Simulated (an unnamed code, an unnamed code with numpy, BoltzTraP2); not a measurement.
# SnGeC2 (invented, CuAu-ordered zincblende type): electron mobility, acoustic against temperature, fitted and tested on a withheld row

System: SnGeC2 (invented, CuAu-ordered zincblende type), 1 Ge, 1 Sn and 2 C in the cell, space group P-4m2. Cell as run: a = 3.385, b = 3.385, c = 4.827 Å, angles 90.0, 90.0, 90.0°, 4 atoms. From the study “SnGeC2 (invented, CuAu-ordered zincblende type): polar coupling, polarons and model mobilities”.

Method: DFT PBEsol, scalar-relativistic, plane waves, PAW (unnamed code). Settings shared by all rows: cutoff 420 eV. The relaxation-time mobilities include in-scattering, computed again from the inputs after a first pass without it. The continuum model cannot tell whether a carrier traps itself on a few atoms, as holes do in many halides and oxides. Two models stand side by side: the polaron model dresses the carrier and counts polar modes alone, while the relaxation-time model keeps the bare mass and adds acoustic and impurity scattering, so their mobilities need not agree. Hellwarth's formula also reads low where kT is well under the phonon energy, by about 3kT/2ħω. These are closed-form models on parabolic, isotropic bands, good for trends.

Models at n = N_ionised = 1e16 cm^-3; no intervalley or optical deformation scattering.

Computed values, one withheld:

| temperature (K) | electron mobility, acoustic (cm²/Vs) |
| --- | --- |
| 100 | 124000 |
| 150 | 67300 |
| 200 | 43700 |
| 300 | 23800 |
| 400 | 15500 |
| 500 | ? |
| 700 | 6680 |

What electron mobility, acoustic should the row at temperature = 500 K hold? Fit a suitable law to the other rows.

**Law.** Phonon-limited mobilities often follow a power of the temperature over a limited range, a straight line of ln μ against ln T. Only rows from 200 K up are used. In symbols, ln μ = c0 + c1 ln T, with electron mobility, acoustic in cm²/Vs.

**Fit.** Least squares on 4 rows: the means are 5.88617 for ln T and 9.8045 for ln μ; the sums about the means are Sxx = 0.832076 and Sxy = -1.2472. So c1 = Sxy/Sxx = -1.4989 and c0 = 9.8045 − c1 × 5.88617 = 18.627.

| temperature (K) | ln T | ln μ | computed | fit | computed − fit |
| --- | --- | --- | --- | --- | --- |
| 200 | 5.2983 | 10.6851 | 43700 | 43712.0 | -12.0 |
| 300 | 5.7038 | 10.0774 | 23800 | 23803.2 | -3.2 |
| 400 | 5.9915 | 9.6486 | 15500 | 15465.1 | 34.9 |
| 700 | 6.5511 | 8.8069 | 6680 | 6684.6 | -4.6 |

The exponent is c1 = -1.5, so μ goes as T^-1.5 over this range. This recovers the T^(−3/2) law that the deformation-potential formula has built in.

**Prediction.** At temperature = 500 K, ln T = 6.2146, the fit gives ln μ = 9.3119, so the law predicts 11069.4 cm²/Vs. The computed value is 11100 cm²/Vs, 30.6 above the prediction (0.3 % of it). The row lies between fitted rows, so this is an interpolation.

Wall times in the study that this comes from, which may hold more runs than are used here (PBEsol, SnGeC2, 4 atoms), all on 2 threads of Arm Neoverse V2, shared host:

| program | run | k-mesh | cutoff | dense mesh | runs | wall time |
| --- | --- | --- | --- | --- | --- | --- |
| unnamed code | SCF | 6×6×4 | 420 eV | – | 1 | 1.5 s |
| unnamed code | cell relaxation | 6×6×4 | 420 eV | – | 1 | 8.6 s |
| unnamed code | cell relaxation | 8×8×6 | 420 eV | – | 2 | 7.7 to 12 s each |
| unnamed code | SCF, dense-mesh levels and bands, from a saved state | 8×8×6 | 420 eV | 18×18×12 | 1 | 22 s |
| unnamed code | SCF and states at listed k-points, from a saved state | 8×8×6 | 420 eV | – | 3 | 4.6 to 13 s each |
| BoltzTraP2 | BoltzTraP2 interpolation and integration | – | – | 18×18×12 | 1 | 4.6 s |
| unnamed code | relaxation of atoms and states at listed k-points | 6×6×6 | 420 eV | – | 6 | 5.1 to 21 s each |
| unnamed code | SCF | 6×6×6 | 420 eV | – | 1 | 3.3 s |
| unnamed code | DFPT phonons | 8×8×6 | 420 eV | – | 1 | 2.5 min |

[Hosts, paths, dates, database ids (printed as entryN), source tags and the programs' standing remarks are cut or masked in the printed files.]
